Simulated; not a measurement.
**Is ScAgPt in the AlB2 type a stable metal?**

The plan: relax ScAgPt in the AlB2 type, check its phonons, and, if the lattice is stable, compute its Eliashberg function and ρ(T).

Method: DFT PBEsol, scalar-relativistic, plane waves, PAW; PAW set soft_1.

Most raw output is cut from this account.

The structure was built from a prototype and need not be the compound's stable phase.

## 1. Starting point

The structure is hexagonal, space group P-6m2 (No. 187). The conventional cell has a = 3.977 Å, b = 3.977 Å, c = 4.176 Å, α = 90.00°, β = 90.00°, γ = 120.00°. Nearest to Sc lie 6 Ag at 3.10 Å and 6 Pt at 3.10 Å. Ag has 3 Pt at 2.30 Å and 6 Sc at 3.10 Å nearest. Nearest to Pt lie 3 Ag at 2.30 Å and 6 Sc at 3.10 Å. Farther neighbours are not listed.

## 2. Rough relaxation

The start is far from rest, so a relaxation with loose thresholds does the first part.

input.yaml

```yaml
crystal:
  lattice:
    - [3.9769, 0.0, 0.0]
    - [-1.98845, 3.44409, 0.0]
    - [0.0, 0.0, 4.17574]
  atoms:
    - { symbol: Sc, position: [0.0, 0.0, 0.0] }
    - { symbol: Ag, position: [0.33333333, 0.66666667, 0.5] }
    - { symbol: Pt, position: [0.66666667, 0.33333333, 0.5] }
kpoints:
  mp_grid: { grid: [6, 6, 6] }
hamiltonian:
  xc: pbesol
  pseudopotentials: { kind: paw, paw: { folder: soft_1 }, xc_functional: pbe }
scf:
  occupations: { method: gaussian, width: 0.1 }
output:
  forces: true
  stress: true
  eigenvalues: true
relax:
  adjacent_minimum: "off"
  f_tol: 0.05
  max_steps: 80
  cell: { stress_tol: 0.5 }
```

Command:

```sh
dft run input.yaml --threads 4 --pin off --max-ram 12288MiB --backend cpu --events-out ev --progress --plain --runs-dir out
```

Elapsed: 16 s, on 4 threads of AMD EPYC 7B13 (Zen 3), shared host; peak memory 0.48 GiB.

The steps of the relaxation:

| step | energy less that of the first step (eV) | largest force component (eV/Å) | pressure (GPa) | volume (Å³) |
| --- | --- | --- | --- | --- |
| 1 | 0.0000 | 0.0000 | 21.81 | 57.19 |
| 2 | -1.0679 | 0.0000 | 4.36 | 61.12 |
| 3 | -1.5288 | 0.0000 | 0.84 | 60.43 |
| 4 | -1.8406 | 0.0000 | -0.14 | 58.91 |
| 5 | -2.1174 | 0.0000 | -0.21 | 57.05 |
| 6 | -2.3463 | 0.0000 | 0.00 | 55.10 |
| 7 | -2.5485 | 0.0000 | 0.12 | 53.04 |
| 8 | -2.6484 | 0.0000 | 2.32 | 50.84 |
| 9 | -2.6490 | 0.0000 | -2.12 | 52.44 |
| 10 | -2.6542 | 0.0000 | -0.03 | 51.71 |
| 11* | -2.6725 | 0.0000 | 0.65 | 51.71 |
| 12 | -2.6735 | 0.0000 | 0.07 | 51.86 |
| 13* | -2.6736 | 0.0000 | 0.07 | 51.86 |

Relaxation steps marked * repeat the geometry before them on a plane-wave basis chosen anew for their cell, so energy and pressure can jump there.

Forces are held to the 12 operations that the run works with; a distortion that breaks them can't arise in this run.

| cell as run | before | after | change |
| --- | --- | --- | --- |
| a (Å) | 3.977 | 4.576 | +15.1 % |
| b (Å) | 3.977 | 4.576 | +15.1 % |
| c (Å) | 4.176 | 2.860 | -31.5 % |
| volume (Å³/atom) | 19.06 | 17.29 | -9.3 % |

Final coordinates:

```xyz
3
Lattice="4.5757 0.0000 0.0000 -2.2878 3.9626 0.0000 0.0000 0.0000 2.8602" Properties=species:S:1:pos:R:3 pbc="T T T"
Sc    0.0000    0.0000    0.0000
Ag    0.0000    2.6418    1.4301
Pt    2.2878    1.3209    1.4301
```

Numbers from this step:

- pressure: 0.06947 GPa
- volume per atom: 17.29 Å³/atom
- metallic on mesh: yes
- gap on the k-mesh: 0 eV

The largest force is now zero by symmetry and the largest stress component 0.10 GPa.

## 3. Relaxing cell and atoms

The structure is brought to rest under this functional.

input.yaml, the sections that differ from step 2:

```yaml
crystal:
  lattice:
    - [4.5756566826, 0.0, 0.0]
    - [-2.2878283413, 3.9626349261, 0.0]
    - [0.0, 0.0, 2.8601927306]
  atoms:
    - { symbol: Sc, position: [0.0, 0.0, 0.0] }
    - { symbol: Ag, position: [0.3333333333, 0.6666666667, 0.5] }
    - { symbol: Pt, position: [0.6666666667, 0.3333333333, 0.5] }
kpoints:
  mp_grid: { grid: [9, 9, 10] }
relax:
  adjacent_minimum: "off"
  f_tol: 0.005
  max_steps: 80
  cell: { stress_tol: 0.05 }
# hamiltonian, scf, output: as in step 2
```

Elapsed: 13 s, on 4 threads; peak memory 0.55 GiB.

The steps of the relaxation:

| step | energy less that of the first step (eV) | largest force component (eV/Å) | pressure (GPa) | volume (Å³) |
| --- | --- | --- | --- | --- |
| 1 | 0.0000 | 0.0000 | 0.37 | 51.86 |
| 2 | -0.0021 | 0.0000 | -0.37 | 52.32 |
| 3 | -0.0025 | 0.0000 | 0.20 | 52.07 |
| 4 | -0.0026 | 0.0000 | -0.01 | 52.14 |
| 5 | -0.0026 | 0.0000 | -0.01 | 52.14 |

The log counts 1 steps on a newly chosen plane-wave basis, not all of them marked here; energy and pressure can jump at such steps.

| conventional cell, symmetrised | before | after | change |
| --- | --- | --- | --- |
| a (Å) | 4.576 | 4.566 | -0.2 % |
| b (Å) | 4.576 | 4.566 | -0.2 % |
| c (Å) | 2.860 | 2.888 | +1.0 % |
| volume (Å³/atom) | 17.29 | 17.38 | +0.5 % |

Final coordinates:

```xyz
3
Lattice="4.5658 0.0000 0.0000 -2.2829 3.9541 0.0000 0.0000 0.0000 2.8878" Properties=species:S:1:pos:R:3 pbc="T T T"
Sc    0.0000    0.0000    0.0000
Ag    0.0000    2.6361    1.4439
Pt    2.2829    1.3180    1.4439
```

This step gave:

```yaml
pressure: -0.006133 GPa
volume_per_atom: 17.38 Å³/atom
```

The largest force is now zero by symmetry and the largest stress component 0.0096 GPa.

## 4. Tight relaxation

No force is left; the cell is relaxed once more with another smearing and tight thresholds.

input.yaml, the sections that differ from step 3:

```yaml
crystal:
  lattice:
    - [4.565782824, 0.0, 0.0]
    - [-2.282891412, 3.9540839138, 0.0]
    - [0.0, 0.0, 2.8878430198]
  atoms:
    - { symbol: Sc, position: [0.0, 0.0, 0.0] }
    - { symbol: Ag, position: [0.3333333333, 0.6666666667, 0.5] }
    - { symbol: Pt, position: [0.6666666667, 0.3333333333, 0.5] }
scf:
  occupations: { method: methfessel_paxton, width: 0.2 }
relax:
  adjacent_minimum: "off"
  f_tol: 0.001
  max_steps: 60
  cell: { stress_tol: 0.01 }
# kpoints, hamiltonian, output: as in step 3
```

The job ended after 10 s (4 threads; peak memory 0.55 GiB).

Little changed from the start: no atom moved by 0.005 Å and no cell edge by 0.1 %.

Numbers from this step:

- pressure: -0.001921 GPa

The largest force is now zero by symmetry and the largest stress component 0.0020 GPa, small enough for phonons.

## 5. Lattice stability: q 2×2×2, k 4×4×6

Before any scattering is computed, the phonons show whether the structure is a minimum.

input.yaml

```yaml
crystal:
  lattice:
    - [4.5654599149, 0.0, 0.0]
    - [-2.2827299574, 3.9538042662, 0.0]
    - [0.0, 0.0, 2.8884059908]
  atoms:
    - { symbol: Sc, position: [0.0, 0.0, 0.0] }
    - { symbol: Ag, position: [0.3333333333, 0.6666666667, 0.5] }
    - { symbol: Pt, position: [0.6666666667, 0.3333333333, 0.5] }
kpoints:
  mp_grid: { grid: [4, 4, 6] }
hamiltonian:
  xc: pbesol
  pseudopotentials: { kind: paw, paw: { folder: soft_1 }, xc_functional: pbe }
scf:
  occupations: { method: methfessel_paxton, width: 0.2 }
output:
  eigenvalues: true
phonons:
  method: dfpt
  qmesh: [2, 2, 2]
  temperatures: { t_max: 1000, t_step: 50 }
  qpath:
    path:
      - [[0.0, 0.0, 0.0], [0.5, 0.0, 0.0], [0.33333333, 0.33333333, 0.0], [0.0, 0.0, 0.0], [0.0, 0.0, 0.5], [0.5, 0.0, 0.5], [0.33333333, 0.33333333, 0.5], [0.0, 0.0, 0.5]]
      - [[0.5, 0.0, 0.5], [0.5, 0.0, 0.0]]
      - [[0.33333333, 0.33333333, 0.5], [0.33333333, 0.33333333, 0.0]]
    npoints: 10
```

Wall time 42 s (4 threads); peak memory 0.6 GiB; 2 min of CPU time.

This step gave:

* share of imaginary modes in the plain interpolation between solved wavevectors: 0.0028
* highest frequency, solved or plainly interpolated: 299.4 cm⁻¹

Solved on the 2×2×2 mesh alone; all other wavevectors are interpolated. The phonon branches at the labelled points (cm⁻¹):

| point | branch 1 | branch 2 | branch 3 | branch 4 | branch 5 | branch 6 | branch 7 | branch 8 | branch 9 |
| --- | --- | --- | --- | --- | --- | --- | --- | --- | --- |
| Γ | 0 | 0 | 0 | 12 | 144 | 161 | 161 | 202 | 202 |
| halfway | 12 | 16 | 29 | 78 | 145 | 148 | 162 | 200 | 206 |
| M | 18 | 19 | 44 | 105 | 135 | 144 | 166 | 198 | 209 |
| halfway | 22 | 25 | 45 | 109 | 134 | 144 | 166 | 197 | 208 |
| K | 23 | 29 | 47 | 120 | 127 | 143 | 166 | 200 | 206 |
| halfway | 19 | 21 | 31 | 85 | 143 | 145 | 166 | 196 | 209 |
| Γ | 0 | 0 | 0 | 12 | 144 | 161 | 161 | 202 | 202 |
| halfway | 41 | 41 | 63 | 95 | 148 | 148 | 195 | 195 | 210 |
| A | 68 | 68 | 88 | 126 | 126 | 130 | 190 | 190 | 262 |
| halfway | 63 | 69 | 88 | 95 | 130 | 150 | 181 | 193 | 280 |
| L | -37 | 58 | 98 | 106 | 133 | 155 | 171 | 196 | 296 |
| halfway | 8 | 48 | 87 | 115 | 130 | 157 | 167 | 197 | 297 |
| H | 40 | 53 | 65 | 124 | 129 | 159 | 161 | 198 | 299 |
| halfway | 59 | 64 | 90 | 95 | 130 | 152 | 178 | 194 | 284 |
| A | 68 | 68 | 88 | 126 | 126 | 130 | 190 | 190 | 262 |
| jump to L | -37 | 58 | 98 | 106 | 133 | 155 | 171 | 196 | 296 |
| halfway | 42 | 58 | 77 | 106 | 134 | 153 | 179 | 203 | 233 |
| M | 18 | 19 | 44 | 105 | 135 | 144 | 166 | 198 | 209 |
| jump to H | 40 | 53 | 65 | 124 | 129 | 159 | 161 | 198 | 299 |
| halfway | 32 | 59 | 71 | 122 | 125 | 154 | 181 | 200 | 236 |
| K | 23 | 29 | 47 | 120 | 127 | 143 | 166 | 200 | 206 |

Lowest modes at the softest wavevector of the mesh. Modes at q = (0.500, 0.000, 0.500), with each element's share of the kinetic energy (negative means imaginary):

| mode | frequency (cm⁻¹) | Sc % | Ag % | Pt % |
| --- | --- | --- | --- | --- |
| 1 | -37.4 | 64 | 21 | 16 |
| 2 | 58.0 | 0 | 34 | 66 |
| 3 | 97.7 | 3 | 19 | 77 |
| 4 | 105.9 | 0 | 23 | 77 |
| 5 | 133.0 | 100 | 0 | 0 |
| 6 | 154.8 | 33 | 60 | 7 |

Displacements in mode 1 (-37.4 cm⁻¹), the largest set to 1, in the home cell:
```
Sc1 1.00 0.58 0.00
Ag2 0.00 0.00 0.42
Pt3 0.00 0.00 0.27
```

Displacements in mode 5 (133.0 cm⁻¹), the largest set to 1, in the home cell:
```
Sc1 -0.58  1.00  0.00
Ag2  0.00  0.00  0.00
Pt3  0.00  0.00  0.00
```

Among the solved wavevectors the lowest mode, translations apart, is -37.4 cm⁻¹, imaginary.

## 6. Phonons: q 3×3×2, k 6×6×8

An imaginary mode on so few k-points may come from the sampling, so the phonons are repeated with another q and k mesh.

Changes to input.yaml since step 5:

```diff
@@ -10,3 +10,3 @@
 kpoints:
-  mp_grid: { grid: [4, 4, 6] }
+  mp_grid: { grid: [6, 6, 8] }
 hamiltonian:
@@ -20,3 +20,3 @@
   method: dfpt
-  qmesh: [2, 2, 2]
+  qmesh: [3, 3, 2]
   temperatures: { t_max: 1000, t_step: 50 }
```

Elapsed: 1.9 min, on 4 threads; peak memory 0.82 GiB.

Numbers from this step:

```
share of imaginary modes in the plain interpolation between solved wavevectors : 0.0285
highest frequency, solved or plainly interpolated                              : 316.7 cm⁻¹
```

Solved on the 3×3×2 mesh alone; all other wavevectors are interpolated. The phonon branches at the labelled points (cm⁻¹):

| point | branch 1 | branch 2 | branch 3 | branch 4 | branch 5 | branch 6 | branch 7 | branch 8 | branch 9 |
| --- | --- | --- | --- | --- | --- | --- | --- | --- | --- |
| Γ | -36 | 0 | 0 | 0 | 137 | 146 | 146 | 199 | 199 |
| halfway | -22 | 2 | 26 | 77 | 140 | 140 | 151 | 192 | 204 |
| M | -16 | 17 | 41 | 101 | 122 | 142 | 153 | 185 | 208 |
| halfway | -5 | 21 | 42 | 104 | 116 | 140 | 143 | 190 | 207 |
| K | 12 | 25 | 43 | 110 | 111 | 130 | 138 | 196 | 203 |
| halfway | -17 | 9 | 28 | 84 | 134 | 141 | 153 | 191 | 205 |
| Γ | -36 | 0 | 0 | 0 | 137 | 146 | 146 | 199 | 199 |
| halfway | 39 | 39 | 56 | 97 | 126 | 126 | 194 | 194 | 231 |
| A | 71 | 71 | 85 | 88 | 88 | 131 | 190 | 190 | 299 |
| halfway | 61 | 65 | 90 | 92 | 109 | 143 | 183 | 194 | 298 |
| L | -55 | 60 | 96 | 106 | 111 | 149 | 173 | 198 | 306 |
| halfway | -62 | 51 | 61 | 108 | 121 | 151 | 170 | 199 | 311 |
| H | -56 | -51 | 44 | 109 | 132 | 152 | 165 | 200 | 317 |
| halfway | 56 | 60 | 82 | 97 | 110 | 146 | 180 | 195 | 300 |
| A | 71 | 71 | 85 | 88 | 88 | 131 | 190 | 190 | 299 |
| jump to L | -55 | 60 | 96 | 106 | 111 | 149 | 173 | 198 | 306 |
| halfway | 41 | 53 | 70 | 106 | 116 | 140 | 175 | 203 | 239 |
| M | -16 | 17 | 41 | 101 | 122 | 142 | 153 | 185 | 208 |
| jump to H | -56 | -51 | 44 | 109 | 132 | 152 | 165 | 200 | 317 |
| halfway | 33 | 35 | 43 | 98 | 123 | 135 | 178 | 200 | 246 |
| K | 12 | 25 | 43 | 110 | 111 | 130 | 138 | 196 | 203 |

Lowest modes at the softest wavevector of the mesh. The modes at q = (0.333, 0.333, 0.500) (shares of kinetic energy by element, %) (negative means imaginary):

| mode | frequency (cm⁻¹) | Sc % | Ag % | Pt % |
| --- | --- | --- | --- | --- |
| 1 | -56.1 | 82 | 0 | 18 |
| 2 | -51.3 | 71 | 29 | 0 |
| 3 | 44.1 | 0 | 36 | 64 |
| 4 | 109.1 | 18 | 0 | 82 |
| 5 | 131.8 | 0 | 0 | 100 |
| 6 | 151.8 | 29 | 71 | 0 |

Displacements in mode 1 (-56.1 cm⁻¹), the largest set to 1, in the home cell (x, y, z of the real part, then of the imaginary part):
```
Sc1  0.87  0.50  0.00  0.50 -0.87  0.00
Ag2  0.00  0.00  0.00  0.00  0.00  0.00
Pt3  0.00  0.00  0.32  0.00  0.00  0.00
```

Displacements in mode 2 (-51.3 cm⁻¹), the largest set to 1, in the home cell (x, y, z of the real part, then of the imaginary part):
```
Sc1  0.00 -1.00  0.00  1.00  0.00  0.00
Ag2  0.00  0.00 -0.58  0.00  0.00  0.00
Pt3  0.00  0.00  0.00  0.00  0.00  0.00
```

The modes has structure finer than the step of the table below, so its rows give means over 20 cm⁻¹, whole bins alone (the curve runs from -71.9 to 335 cm⁻¹). Peaks (cm⁻¹: height): Ag 48.5: 0.0237, 143.2: 0.0191, 199.6: 0.0530; Pt 30.5: 0.0208, 53.6: 0.0251, 102.2: 0.0298, 117.6: 0.0213, 199.6: 0.0233; Sc 117.6: 0.0247, 143.2: 0.0466, 163.7: 0.0121, 194.4: 0.0113, 296.9: 0.0123.

Phonopy on the run's constants, 15x15x19 mesh, Gaussian sigma 2.9 cm⁻¹. Table of modes by wavenumber; means over each step; values in 1/cm⁻¹/cell:

| wavenumber (cm⁻¹) | Ag | Pt | Sc |
| --- | --- | --- | --- |
| -60 | 3.6e-4 | 1.9e-4 | 0.00159 |
| -40 | 8.6e-4 | 5.0e-4 | 0.00233 |
| -20 | 0.00138 | 0.00268 | 0.00149 |
| 0 | 0.00138 | 0.00414 | 5.8e-4 |
| 20 | 0.00769 | 0.0158 | 0.00313 |
| 40 | 0.0171 | 0.0204 | 0.00552 |
| 60 | 0.0165 | 0.0205 | 0.00672 |
| 80 | 0.00730 | 0.0162 | 0.00437 |
| 100 | 0.00908 | 0.0236 | 0.0120 |
| 120 | 0.00271 | 0.0160 | 0.0213 |
| 140 | 0.0142 | 0.00614 | 0.0367 |
| 160 | 0.00445 | 0.00103 | 0.00989 |
| 180 | 0.0269 | 0.00729 | 0.00650 |
| 200 | 0.0385 | 0.0153 | 0.00750 |
| 220 | 0.00120 | 3.8e-4 | 0.00457 |
| 240 | 1.6e-4 | 1.8e-5 | 0.00450 |
| 260 | 9.8e-5 | 8.9e-6 | 0.00448 |
| 280 | 9.8e-5 | 1.0e-5 | 0.00638 |
| 300 | 1.2e-4 | 6.6e-6 | 0.00952 |
| 320 | 1.2e-5 | 0 | 9.4e-4 |

No LO-TO term; unit eigenvectors of the mass-weighted matrix. Modes at Γ, with each element's share of the kinetic energy (negative means imaginary):

| mode | frequency (cm⁻¹) | symmetry | Sc % | Ag % | Pt % |
| --- | --- | --- | --- | --- | --- |
| 1 | -35.9 | A2'' | 3 | 56 | 41 |
| 2 | 0.0 | unnamed | 13 | 31 | 56 |
| 3 | 0.0 | unnamed | 13 | 31 | 56 |
| 4 | 0.0 | unnamed | 13 | 31 | 56 |
| 5 | 136.9 | A2'' | 84 | 13 | 3 |
| 6 | 146.3 | E' | 72 | 2 | 26 |
| 7 | 146.3 | E' | 72 | 2 | 26 |
| 8 | 199.2 | E' | 15 | 67 | 18 |
| 9 | 199.2 | E' | 15 | 67 | 18 |

Displacements in mode 1 (-35.9 cm⁻¹), the largest set to 1:
```
Sc1  0.00  0.00  0.36
Ag2  0.00  0.00  1.00
Pt3  0.00  0.00 -0.63
```

Displacements in mode 8 (199.2 cm⁻¹), the largest set to 1:
```
Sc1  0.00 -0.72  0.00
Ag2  0.00  1.00  0.00
Pt3  0.00 -0.39  0.00
```

Among the solved wavevectors the lowest mode, translations apart, is -56.1 cm⁻¹, imaginary.

## 7. Lattice stability: Fermi–Dirac smearing of 0.3 eV

The phonons are repeated on the same meshes with a wide Fermi–Dirac smearing, to see whether the soft mode comes from sharp features of the Fermi surface.

Changes to input.yaml since step 6:

```diff
@@ -15,3 +15,3 @@
 scf:
-  occupations: { method: methfessel_paxton, width: 0.2 }
+  occupations: { method: fermi_dirac, width: 0.3 }
 output:
```

Elapsed: 2.1 min, on 4 threads; peak memory 0.85 GiB.

This step gave:

| Property | Result |
| --- | --- |
| share of imaginary modes in the plain interpolation between solved wavevectors | 0.0043 |
| highest frequency, solved or plainly interpolated | 305.5 cm⁻¹ |

Solved on the 3×3×2 mesh alone; all other wavevectors are interpolated. The phonon branches at the labelled points (cm⁻¹):

| point | branch 1 | branch 2 | branch 3 | branch 4 | branch 5 | branch 6 | branch 7 | branch 8 | branch 9 |
| --- | --- | --- | --- | --- | --- | --- | --- | --- | --- |
| Γ | -27 | 0 | 0 | 0 | 144 | 153 | 153 | 201 | 201 |
| halfway | -14 | 20 | 26 | 79 | 143 | 145 | 152 | 195 | 206 |
| M | 7 | 35 | 43 | 103 | 131 | 141 | 155 | 188 | 210 |
| halfway | 17 | 35 | 43 | 107 | 124 | 140 | 150 | 192 | 208 |
| K | 22 | 36 | 45 | 116 | 116 | 139 | 144 | 201 | 202 |
| halfway | -4 | 24 | 30 | 88 | 139 | 142 | 154 | 194 | 207 |
| Γ | -27 | 0 | 0 | 0 | 144 | 153 | 153 | 201 | 201 |
| halfway | 42 | 42 | 60 | 98 | 139 | 139 | 195 | 195 | 230 |
| A | 70 | 70 | 88 | 114 | 114 | 132 | 190 | 190 | 296 |
| halfway | 64 | 74 | 89 | 96 | 125 | 151 | 183 | 194 | 297 |
| L | 9 | 59 | 99 | 110 | 127 | 158 | 172 | 198 | 301 |
| halfway | 22 | 51 | 84 | 120 | 126 | 159 | 170 | 198 | 303 |
| H | 45 | 47 | 53 | 125 | 129 | 160 | 165 | 199 | 306 |
| halfway | 60 | 71 | 89 | 96 | 126 | 154 | 180 | 195 | 298 |
| A | 70 | 70 | 88 | 114 | 114 | 132 | 190 | 190 | 296 |
| jump to L | 9 | 59 | 99 | 110 | 127 | 158 | 172 | 198 | 301 |
| halfway | 48 | 54 | 75 | 107 | 129 | 150 | 177 | 204 | 236 |
| M | 7 | 35 | 43 | 103 | 131 | 141 | 155 | 188 | 210 |
| jump to H | 45 | 47 | 53 | 125 | 129 | 160 | 165 | 199 | 306 |
| halfway | 40 | 54 | 59 | 116 | 123 | 147 | 183 | 199 | 239 |
| K | 22 | 36 | 45 | 116 | 116 | 139 | 144 | 201 | 202 |

Among the solved wavevectors the lowest mode, translations apart, is -26.6 cm⁻¹, imaginary.

For the highest frequency, solved or plainly interpolated, step 6 gave 317 cm⁻¹; this run, with occupations Fermi-Dirac and smearing width 0.3 eV, gives 306 cm⁻¹ (-4 %).

## 8. Results

```yaml
phonon_run_of_the_rows_without_a_label_of_their_own: PBEsol, q 3×3×2, k 6×6×8
softest_mode_on_the_q_mesh: -56.1 cm⁻¹ at q = (0.333, 0.333, 0.5)
highest_frequency_solved_or_plainly_interpolated: 317 cm⁻¹
```

**Reading.** The lattice is dynamically unstable at this level: a mode at q = (0.333, 0.333, 0.5) is imaginary, 56.1i cm⁻¹, so no harmonic coupling constant or resistivity is defined for this structure. These meshes are coarse, and single modes of a metal can move by tens of cm⁻¹ with the k mesh. The coarser mesh found an imaginary mode at another wavevector, which this mesh lacks. Spin–orbit coupling, left out here, matters for Pt. The phonon runs are not spin-polarised. The PAW files were made for PBE; under other functionals the run regenerates their frozen core. The structure was built by hand as an ordered model, and its stability against other phases was not tested.

[Logs are printed without paths, hosts, clocks, repeated set-up lines and the standing remarks that a program may print on its own settings, such as how far it seeks lower states.]

[Hosts, paths, dates, database ids (printed as entryN), source tags and the programs' standing remarks are cut or masked in the printed files.]
